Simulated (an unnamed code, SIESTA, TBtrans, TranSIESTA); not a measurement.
# Green-function transport: Au chain with one Pt atom in line (relaxed at zero bias, lead layers held), part 2 of 4

Which level of theory is enough for the transmission of Au chain with one Pt atom in line (relaxed at zero bias, lead layers held)? The current runs along the third cell vector; the first and last atoms are layers of the leads.

SIESTA 5.4.2, the unnamed code, TranSIESTA 5.4.2 and TBtrans 5.4.2; PBE, numerical atomic orbitals (DZP), PseudoDojo norm-conserving files converted to PSML; other levels are named step by step (the session's first sound run).

So far. Step 3 (The same cell by plane waves): The transmission at the Fermi level is 0.778. Step 3 (The same cell by plane waves): At the Fermi level the transmission is 0.778.

**4. Bulk run of the lead**

This step: PBE, numerical atomic orbitals (DZP), PseudoDojo norm-conserving files converted to PSML; periodic bulk run (SIESTA 5.4.2).

System of this step: principal layer of the lead. The cell holds 3 atoms: 3 Au. Its edges and angles: a = 9.000 Å, b = 9.000 Å, c = 7.800 Å, α = 90.0°, β = 90.0°, γ = 90.0°. Vacuum lies along a and b. The structure's axis is c.

First the electrode alone: a periodic run of one principal layer, saved for the self-energies. Its Fermi level is the reference for all that follows.

File ELEC.fdf:

```
SystemLabel ELEC
NumberOfAtoms 3
NumberOfSpecies 2
%block ChemicalSpeciesLabel
  1 79 Au
  2 78 Pt
%endblock ChemicalSpeciesLabel
LatticeConstant 1.0 Ang
%block LatticeVectors
  9.000000 0.000000 0.000000
  0.000000 9.000000 0.000000
  0.000000 0.000000 7.800000
%endblock LatticeVectors
AtomicCoordinatesFormat Ang
%block AtomicCoordinatesAndAtomicSpecies
  4.500000 4.500000 1.300000 1
  4.500000 4.500000 3.900000 1
  4.500000 4.500000 6.500000 1
%endblock AtomicCoordinatesAndAtomicSpecies
XC.Functional GGA
XC.Authors PBE
PAO.BasisSize DZP
PAO.EnergyShift 0.01 Ry
PAO.SplitNorm 0.15
Mesh.Cutoff 300 Ry
ElectronicTemperature 300 K
Spin non-polarized
MaxSCFIterations 200
SCF.MustConverge true
SCF.DM.Tolerance 0.0001
SCF.H.Tolerance 0.001 eV
SCF.Mixer.Method Pulay
SCF.Mixer.Weight 0.1
SCF.Mixer.History 10
WriteMullikenPop 1
%block kgrid.MonkhorstPack
  1 0 0 0.0
  0 1 0 0.0
  0 0 40 0.0
%endblock kgrid.MonkhorstPack
Diag.ParallelOverK true
TS.HS.Save true
TS.DE.Save true
```

Launch:

```console
$ OMP_NUM_THREADS=1 mpirun -n 2 siesta ELEC.fdf > dzp.lead.out
```

Log:

```text
[set-up: chosen lines alone; mixer, timer, moment and ruler lines and repeats of a warning are left out throughout]
                           *  WELCOME TO SIESTA  *
reinit: Reading from file ELEC.fdf
reinit: System Label: ELEC
Semicore shell(s) with  8 electrons included in the valence for Au
Semicore shell(s) with  8 electrons included in the valence for Pt
%block PAO.Basis                 # Define Basis set
# WARNING: This information might be incomplete!
Au                    5                    # Species label, number of l-shells
 n=5   0   1                         # n, l, Nzeta
   2.437
   1.000
 n=6   0   2                         # n, l, Nzeta
   6.130      4.444
   1.000      1.000
 n=5   1   1                         # n, l, Nzeta
   2.867
   1.000
 n=6   1   1                         # n, l, Nzeta
   6.130
   1.000
 n=5   2   2                         # n, l, Nzeta
   4.668      3.122
   1.000      1.000
Pt                    5                    # Species label, number of l-shells
 n=5   0   1                         # n, l, Nzeta
   2.496
   1.000
 n=6   0   2                         # n, l, Nzeta
   6.393      4.658
   1.000      1.000
 n=5   1   1                         # n, l, Nzeta
   2.949
   1.000
 n=6   1   1                         # n, l, Nzeta
   6.393
   1.000
 n=5   2   2                         # n, l, Nzeta
   4.859      3.270
   1.000      1.000
%endblock PAO.Basis
siesta: System type = chain
initatomlists: Number of atoms, orbitals, and projectors:      3    57    75
redata: Spin configuration                          = none
redata: Mesh Cutoff                                 =   300.0000 Ry
redata: Max. number of SCF Iter                     =      200
Total number of electrons:    57.000000
siesta: k-grid: Number of k-points = 21
Attempting to read DM from file... Failed...
InitMesh: MESH = 96 x 96 x 90 = 829440
InitMesh: Mesh cutoff (required, used) =   300.000   314.456 Ry
[...]
iscf     Eharris(eV)        E_KS(eV)     FreeEng(eV)     dDmax    Ef(eV) dHmax(eV)
   scf:    1   -12036.651964   -12069.793322   -12069.800829  2.848698 -1.172447 18.650198
   scf:    2   -12085.591232   -12078.174065   -12078.185500  0.502005 -2.370874 13.210020
   scf:    3   -12088.149033   -12086.633896   -12086.642523  1.531197 -5.346109  0.903008
   scf:    4   -12086.679911   -12086.687091   -12086.702963  0.134596 -5.117429  0.356707
   scf:    5   -12086.693511   -12086.691547   -12086.706920  0.034864 -5.230341  0.045730
   scf:    6   -12086.691497   -12086.691522   -12086.706924  0.000491 -5.233473  0.051174
   scf:    7   -12086.691103   -12086.691398   -12086.707091  0.008852 -5.222882  0.012846
   scf:    8   -12086.691464   -12086.691432   -12086.707098  0.001050 -5.224969  0.005352
mix: Pulay -- inversion failed, > SVD [rank/size] 4 / 7
   scf:    9   -12086.691456   -12086.691444   -12086.707100  0.000310 -5.225494  0.002673
   scf:   10   -12086.691446   -12086.691445   -12086.707100  0.000037 -5.225559  0.002410
   scf:   11   -12086.691448   -12086.691447   -12086.707100  0.000043 -5.225630  0.002093
   scf:   12   -12086.691455   -12086.691451   -12086.707100  0.000134 -5.225811  0.001113
   scf:   13   -12086.691459   -12086.691455   -12086.707100  0.000148 -5.226106  0.000018
   scf:   14   -12086.691455   -12086.691455   -12086.707100  0.000002 -5.226103  0.000007
SCF Convergence by DM+H criterion
max |DM_out - DM_in|         :     0.0000015187
max |H_out - H_in|      (eV) :     0.0000069674
SCF cycle converged after 14 iterations
[...]
siesta: E_KS(eV) =           -12086.6915
[...]
Max    0.000000    constrained
[...]
siesta: Final energy (eV):
siesta:  Band Struct. =   -1935.835544
siesta:       Kinetic =    3495.393377
siesta:       Hartree =    8542.808916
siesta:         Edftu =       0.000000
siesta:       Eso     =       0.000000
siesta:    Ext. field =       0.000000
siesta:         Exch. =   -2005.524824
siesta:         Corr. =    -120.420155
siesta:     Bulk bias =       0.000000
siesta:   Exch.-corr. =   -2125.944979
siesta:  Ion-electron =  -20992.085600
siesta:       Ion-ion =   -1006.863170
siesta:       Ekinion =       0.000000
siesta: D3 dispersion =       0.000000
siesta:         Total =  -12086.691455
siesta:         Fermi =      -5.226103
[...]
WARNING: BASIS_ENTHALPY and BASIS_HARRIS_ENTHALPY files are deprecated. They will be removed in future releases.
[...]
Mulliken Atomic Populations:
Atom #   charge [q] valence [e]  Species
     1     0.000000   19.000000  Au
     2    -0.000000   19.000000  Au
     3    -0.000000   19.000000  Au
--------------------
 Total    -0.000000
[...]
Job completed
Job completed
```

This step gave:

| Item | Value |
| --- | --- |
| free energy | -12086.7071 eV |
| Fermi energy | -5.226 eV |
| orbitals | 57 |
| largest coupling past the next principal layer | 0 eV |

SIESTA lists orbital radii in bohr. The longest on the lead's atoms, 6.13 bohr, is 3.24 Å, so two such orbitals overlap up to 6.49 Å; the nearest atoms of layers two apart are 10.40 Å apart. The projectors of the pseudopotentials let the Hamiltonian reach a little farther than the overlap.

The open system couples each principal layer to its neighbours alone. The stored Hamiltonian has no element past the next layer.

**5. The junction at zero bias, case PBE, DZP**

This step: PBE, numerical atomic orbitals (DZP), PseudoDojo norm-conserving files converted to PSML; open system by non-equilibrium Green functions (TranSIESTA 5.4.2).

System of this step: Au chain with one Pt atom in line as built, then relaxed. The cell holds 11 atoms: 10 Au and 1 Pt. Cell: a = 9.000 Å, b = 9.000 Å, c = 28.353 Å, α = 90.0°, β = 90.0°, γ = 90.0°. Regions: left electrode layer, 3 atoms (3 Au); scattering region, 5 atoms (4 Au and 1 Pt); right electrode layer, 3 atoms (3 Au). Vacuum lies along a and b. The structure's axis is c.

The scattering region is made self-consistent with the leads attached; the density comes from a contour in the complex plane, and the charge is free to flow in or out.

File DEV.fdf:

```
SystemLabel DEV
NumberOfAtoms 11
NumberOfSpecies 2
%block ChemicalSpeciesLabel
  1 79 Au
  2 78 Pt
%endblock ChemicalSpeciesLabel
LatticeConstant 1.0 Ang
%block LatticeVectors
  9.000000 0.000000 0.000000
  0.000000 9.000000 0.000000
  0.000000 0.000000 28.353200
%endblock LatticeVectors
AtomicCoordinatesFormat Ang
%block AtomicCoordinatesAndAtomicSpecies
  4.500000 4.500000 1.300000 1
  4.500000 4.500000 3.900000 1
  4.500000 4.500000 6.500000 1
  4.500000 4.500000 9.081425 1
  4.500000 4.500000 11.658057 1
  4.500000 4.500000 14.176600 2
  4.500000 4.500000 16.695143 1
  4.500000 4.500000 19.271775 1
  4.500000 4.500000 21.853200 1
  4.500000 4.500000 24.453200 1
  4.500000 4.500000 27.053200 1
%endblock AtomicCoordinatesAndAtomicSpecies
XC.Functional GGA
XC.Authors PBE
PAO.BasisSize DZP
PAO.EnergyShift 0.01 Ry
PAO.SplitNorm 0.15
Mesh.Cutoff 300 Ry
ElectronicTemperature 300 K
Spin non-polarized
MaxSCFIterations 200
SCF.MustConverge true
SCF.DM.Tolerance 0.002
SCF.H.Tolerance 0.03 eV
TS.SCF.DM.Tolerance 0.0001
TS.SCF.H.Tolerance 2.205e-04 Ry
SCF.Mixer.Method Pulay
SCF.Mixer.Weight 0.1
SCF.Mixer.History 10
WriteMullikenPop 1
%block kgrid.MonkhorstPack
  1 0 0 0.0
  0 1 0 0.0
  0 0 6 0.0
%endblock kgrid.MonkhorstPack
%block TS.Elecs
  Left
  Right
%endblock TS.Elecs
%block TS.Elec.Left
  HS ELEC.TSHS
  DM-init bulk
  chemical-potential Left
  semi-inf-direction -A3
  electrode-position 1
  bulk true
  Eta 0.0001 eV
  Out-of-core true
  tbt.Out-of-core false
%endblock TS.Elec.Left
%block TS.Elec.Right
  HS ELEC.TSHS
  DM-init bulk
  chemical-potential Right
  semi-inf-direction +A3
  electrode-position end -1
  bulk true
  Eta 0.0001 eV
  Out-of-core true
  tbt.Out-of-core false
%endblock TS.Elec.Right
%block TS.ChemPots
  Left
  Right
%endblock TS.ChemPots
%block TS.ChemPot.Left
  mu V/2
  contour.eq
    begin
      C-Left
      T-Left
    end
%endblock TS.ChemPot.Left
%block TS.Contour.C-Left
  part circle
  from -130.0 eV + V/2 to -10 kT + V/2
  points 40
  method g-legendre
%endblock TS.Contour.C-Left
%block TS.Contour.T-Left
  part tail
  from prev to inf
  points 10
  method g-fermi
%endblock TS.Contour.T-Left
%block TS.ChemPot.Right
  mu -V/2
  contour.eq
    begin
      C-Right
      T-Right
    end
%endblock TS.ChemPot.Right
%block TS.Contour.C-Right
  part circle
  from -130.0 eV - V/2 to -10 kT - V/2
  points 40
  method g-legendre
%endblock TS.Contour.C-Right
%block TS.Contour.T-Right
  part tail
  from prev to inf
  points 10
  method g-fermi
%endblock TS.Contour.T-Right
TS.Elecs.Neglect.Principal true
TS.Contours.Eq.Pole 2.5 eV
%block TS.Contours.nEq
  neq
%endblock TS.Contours.nEq
%block TS.Contour.nEq.neq
  part line
  from -|V|/2 - 5 kT to |V|/2 + 5 kT
  delta 0.02 eV
  method mid-rule
%endblock TS.Contour.nEq.neq
SaveElectrostaticPotential true
DM.UseSaveDM true
SolutionMethod transiesta
TS.Voltage 0 eV
TS.SCF.dQ.Converge false
TS.Contours.nEq.Eta 0.005 eV
```

Launch:

```console
$ OMP_NUM_THREADS=1 mpirun -n 2 siesta DEV.fdf > dzp.scf0.out
```

Log:

```text
[set-up: chosen lines alone; mixer, timer, moment and ruler lines and repeats of a warning are left out throughout]
                           *  WELCOME TO SIESTA  *
reinit: Reading from file DEV.fdf
reinit: System Label: DEV
Semicore shell(s) with  8 electrons included in the valence for Au
Semicore shell(s) with  8 electrons included in the valence for Pt
# WARNING: This information might be incomplete!
siesta: System type = chain
initatomlists: Number of atoms, orbitals, and projectors:     11   209   282
redata: Spin configuration                          = none
redata: Mesh Cutoff                                 =   300.0000 Ry
redata: Max. number of SCF Iter                     =      200
Total number of electrons:   208.000000
siesta: k-grid: Number of k-points = 4
ts: Voltage                                         =    0.0000 Volts
ts: Electronic temperature                          =  300.000000 K
ts: Solution method                                 =    BTD
ts:           >> Electrodes <<
ts: >> Left
ts:   Semi-infinite direction for electrode         = negative wrt. E3
ts:   Chemical shift                                =    0.000000 eV
ts:   Electronic temperature                        =  300.000000 K
ts:   Bulk H, S in electrode region                 =    T
ts: >> Right
ts:   Semi-infinite direction for electrode         = positive wrt. E3
ts:   Chemical shift                                =    0.000000 eV
ts:   Electronic temperature                        =  300.000000 K
ts:   Bulk H, S in electrode region                 =    T
ts:            >> Residual contour <<
ts:    Number of poles                              =   16
ts:          >> Equilibrium contour <<
 Left principal cell is perfect!
 Right principal cell is perfect!
Attempting to read DM, EDM from TSDE file... Failed...
Attempting to read DM from file... Failed...
transiesta: Initialization run using siesta
InitMesh: MESH = 96 x 96 x 300 = 2764800
InitMesh: Mesh cutoff (required, used) =   300.000   309.414 Ry
[...]
iscf     Eharris(eV)        E_KS(eV)     FreeEng(eV)     dDmax    Ef(eV) dHmax(eV)
   scf:    1   -43645.111026   -43773.318183   -43773.346375  2.853360 -1.181713 22.216718
   scf:    2   -43826.419295   -43804.041560   -43804.094852  0.527875 -2.408481 21.981933
   scf:    3   -43650.008273   -43769.172858   -43769.198384  0.855184 -4.004475 42.032866
   scf:    4   -43828.093211   -43831.996304   -43832.050143  0.459090 -4.376056  9.777519
   scf:    5   -43836.264322   -43836.392070   -43836.490470  0.958296 -5.308177  4.227381
   scf:    6   -43832.450830   -43835.951758   -43836.049667  0.255176 -5.117945  7.645835
   scf:    7   -43836.097830   -43836.941965   -43837.032869  0.143571 -5.261478  2.466299
   scf:    8   -43835.630465   -43836.714055   -43836.819756  0.159023 -5.233158  4.307231
   scf:    9   -43836.941884   -43836.837733   -43836.942095  0.088522 -5.249067  3.490863
   scf:   10   -43836.909247   -43837.054364   -43837.151092  0.056740 -5.286506  0.976109
   scf:   11   -43835.940096   -43836.737420   -43836.849989  0.097556 -5.270929  4.097340
   scf:   12   -43836.872961   -43836.807926   -43836.918117  0.018849 -5.270580  3.692086
   scf:   13   -43836.883957   -43837.050160   -43837.149356  0.067572 -5.309796  1.042288
   scf:   14   -43837.077189   -43837.070092   -43837.169827  0.010340 -5.306674  0.232308
   scf:   15   -43837.072097   -43837.071413   -43837.170479  0.004442 -5.304069  0.140525
   scf:   16   -43837.070723   -43837.071141   -43837.170822  0.002471 -5.305956  0.098843
   scf:   17   -43837.069992   -43837.070741   -43837.170987  0.002710 -5.306027  0.037609
   scf:   18   -43837.071052   -43837.070916   -43837.171013  0.000701 -5.306320  0.008048
SCF Convergence by DM+H criterion
max |DM_out - DM_in|         :     0.0007013225
max |H_out - H_in|      (eV) :     0.0080481189
SCF cycle converged after 18 iterations
[...]
*  WELCOME TO TRANSIESTA  *
[...]
transiesta: Initializing bulk DM in electrodes.
[...]
transiesta: Charge distribution, target =    208.00000
Total charge                  [Q]  :    207.99449
Device                        [D]  :     93.52551
Left                          [E1] :    56.55667
Left                 / device [C1] :     0.45616
Right                         [E2] :    56.55667
Right                / device [C2] :     0.45616
Other                         [O]  :      0.44333
Excess charge                [dQ]  : -5.50806E-03
ts-q:         D        E1        C1        E2        C2         dQ
ts-q:    93.106    56.557     0.459    56.557     0.459 -0.419E+00
[...]
iscf     Eharris(eV)        E_KS(eV)     FreeEng(eV)     dDmax    Ef(eV) dHmax(eV)
ts-scf:    1   -51224.193224   -51227.583334   -51227.583334  0.073160 -5.306320  6.362602
ts-q:    95.772    56.557     0.458    56.557     0.458  0.224E+01
ts-scf:    2   -51191.967796   -51227.566639   -51227.566639  0.528495 -5.306320 27.942049
ts-q:    94.926    56.557     0.450    56.557     0.450  0.138E+01
[... further lines left out ...]
ts-q:    93.413    56.557     0.446    56.557     0.446 -0.139E+00
ts-scf:   16   -51229.071779   -51228.958071   -51228.958071  0.009480 -5.306320  2.558828
ts-q:    93.466    56.557     0.446    56.557     0.446 -0.862E-01
ts-scf:   17   -51229.631693   -51229.291680   -51229.291680  0.009744 -5.306320  1.734560
ts-q:    93.461    56.557     0.446    56.557     0.446 -0.911E-01
ts-scf:   18   -51229.227259   -51229.260434   -51229.260434  0.001178 -5.306320  1.819292
ts-q:    93.566    56.557     0.446    56.557     0.446  0.137E-01
ts-scf:   19   -51230.425495   -51229.873727   -51229.873727  0.031502 -5.306320  0.196112
ts-q:    93.571    56.557     0.446    56.557     0.446  0.193E-01
ts-scf:   20   -51229.932891   -51229.903282   -51229.903282  0.004627 -5.306320  0.331160
ts-q:    93.559    56.557     0.446    56.557     0.446  0.665E-02
ts-scf:   21   -51229.770129   -51229.837665   -51229.837665  0.002053 -5.306320  0.149993
ts-q:    93.559    56.557     0.446    56.557     0.446  0.675E-02
ts-scf:   22   -51229.834275   -51229.836069   -51229.836069  0.002821 -5.306320  0.064337
ts-q:    93.554    56.557     0.446    56.557     0.446  0.202E-02
ts-scf:   23   -51229.787697   -51229.812220   -51229.812220  0.000857 -5.306320  0.011539
ts-q:    93.556    56.557     0.446    56.557     0.446  0.364E-02
ts-scf:   24   -51229.830649   -51229.821348   -51229.821348  0.000583 -5.306320  0.018992
ts-q:    93.555    56.557     0.446    56.557     0.446  0.327E-02
ts-scf:   25   -51229.817482   -51229.819437   -51229.819437  0.000104 -5.306320  0.012208
ts-q:    93.555    56.557     0.446    56.557     0.446  0.262E-02
ts-scf:   26   -51229.812408   -51229.815963   -51229.815963  0.000159 -5.306320  0.000139
ts-q:    93.555    56.557     0.446    56.557     0.446  0.262E-02
ts-scf:   27   -51229.815962   -51229.815963   -51229.815963  0.000008 -5.306320  0.000124
SCF Convergence by DM+H criterion
max |DM_out - DM_in|         :     0.0000081047
max |H_out - H_in|      (eV) :     0.0001242076
     Q(TS) - Q(dev)          :     0.0026234035
SCF cycle converged after 27 iterations
[...]
siesta: E_KS(eV) =           -43837.2968
[...]
Max    0.596501    constrained
[...]
Max    0.596501    constrained
[...]
transiesta: Charge distribution, target =    208.00000
Total charge                  [Q]  :    208.00262
Device                        [D]  :     93.55477
Left                          [E1] :    56.55667
Left                 / device [C1] :     0.44560
Right                         [E2] :    56.55667
Right                / device [C2] :     0.44560
Other                         [O]  :      0.44333
Excess charge                [dQ]  :  2.62340E-03
[...]
siesta: Final energy (eV):
siesta:  Band Struct. =   -7104.576908
siesta:       Kinetic =   12662.431430
siesta:       Hartree =   31046.675468
siesta:         Edftu =       0.000000
siesta:       Eso     =       0.000000
siesta:    Ext. field =       0.000000
siesta:         Exch. =   -7290.536379
siesta:         Corr. =    -439.157679
siesta:     Bulk bias =       0.000000
siesta:   Exch.-corr. =   -7729.694058
siesta:  Ion-electron =  -76319.012492
siesta:       Ion-ion =   -3497.697191
siesta:       Ekinion =       0.000000
siesta: D3 dispersion =       0.000000
siesta:         Total =  -43837.296844
ts:         E-dN  =       0.000000
ts:     Band Stru =   -3229.041214
ts:       Kinetic =    5674.638523
ts:      Ion-elec =  -76723.738704
ts:         Total =  -51229.815963
siesta:         Fermi =      -5.306320
siesta: Atomic forces (eV/Ang):
siesta:      1    0.000000    0.000000   -0.002274
siesta:      2   -0.000000    0.000000    0.063784
siesta:      3   -0.000000   -0.000000    0.532584
siesta:      4   -0.000000   -0.000000   -0.596500
siesta:      5   -0.000000    0.000000   -0.003052
siesta:      6    0.000000    0.000000   -0.000001
siesta:      7    0.000000    0.000000    0.003051
siesta:      8    0.000000    0.000000    0.596501
siesta:      9    0.000000    0.000000   -0.532584
siesta:     10    0.000000    0.000000   -0.063783
siesta:     11   -0.000000    0.000000    0.002274
siesta: ----------------------------------------
siesta:    Tot    0.000000    0.000000   -0.000000
[...]
WARNING: BASIS_ENTHALPY and BASIS_HARRIS_ENTHALPY files are deprecated. They will be removed in future releases.
[...]
Mulliken Atomic Populations:
Atom #   charge [q] valence [e]  Species
     1     0.000000   19.000000  Au
     2    -0.000113   19.000113  Au
     3    -0.001018   19.001018  Au
     4    -0.004334   19.004334  Au
     5     0.019924   18.980076  Au
     6    -0.031542   18.031542  Pt
     7     0.019924   18.980076  Au
     8    -0.004335   19.004335  Au
     9    -0.001018   19.001018  Au
    10    -0.000113   19.000113  Au
    11    -0.000000   19.000000  Au
--------------------
 Total    -0.002623
[...]
dhscf: Vacuum level (max, mean) =    0.108640    0.075689 eV
[...]
Job completed
Job completed
```

This step gave:

- orbitals: 209
- excess charge of the open region: 0.00262 e

The open region is not held to a fixed charge; it ends 0.0026 electron over neutrality, which is small.

[end of part 2 of 4]

[Logs are printed without paths, hosts, clocks, repeated set-up lines and the standing remarks that a program may print on its own settings, such as how far it seeks lower states.]

[Hosts, paths, dates, database ids (printed as entryN), source tags and the programs' standing remarks are cut or masked in the printed files.]

[The hand estimate by Mott's formula is printed only where it lies within 25 % of the full integral.]
